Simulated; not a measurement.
Records of electronic-structure calculations.

```
! title: FeNiBr6, from a guessed structure to a relaxed one
! method: DFT, PBE, plane-wave PAW, files of the set soft_1, scalar-relativistic, ferromagnetic start, cell and ions relaxed at zero pressure; PAW set soft_1
! program: unnamed code
! settings: cutoff 420 eV, 5×5×5 k-mesh, Fermi-Dirac occupations, smearing width 0.05 eV, collinear spin, PAW set soft 1, starting moments 0 0 0 0 0 0 1 3 μB
! cost: 1 run, 91 s in all on 4 threads of Arm Neoverse V1, shared host (the runs of this entry)
! notes: The run is spin-polarised, with a total moment of 3.79 μB a cell (absolute 5.09). The program’s warnings: seeded moment not kept.
! space group, relaxed: R-3
! conventional cell: a = 6.421, b = 6.421, c = 17.038 Å; α = 90.0°, β = 90.0°, γ = 120.0°
! volume per atom: 25.35 Å³ (guess 29.14)
! total moment: 3.79 μB in the cell of 8 atoms
CELL_PARAMETERS angstrom
3.21054 1.85361 5.67946
-3.21054 1.85361 5.67946
0.00000 -3.70722 5.67946
ATOMIC_POSITIONS crystal
Br 0.75481 0.10291 0.39039
Br 0.60961 0.24519 0.89709
Br 0.89709 0.60961 0.24519
Br 0.24519 0.89709 0.60961
Br 0.10291 0.39039 0.75481
Br 0.39039 0.75481 0.10291
Ni 0.00000 0.00000 0.00000
Fe 0.50000 0.50000 0.50000
```

[Logs are printed without paths, hosts, clocks, repeated set-up lines and the standing remarks that a program may print on its own settings, such as how far it seeks lower states.]

[Hosts, paths, dates, database ids (printed as entryN), source tags and the programs' standing remarks are cut or masked in the printed files.]
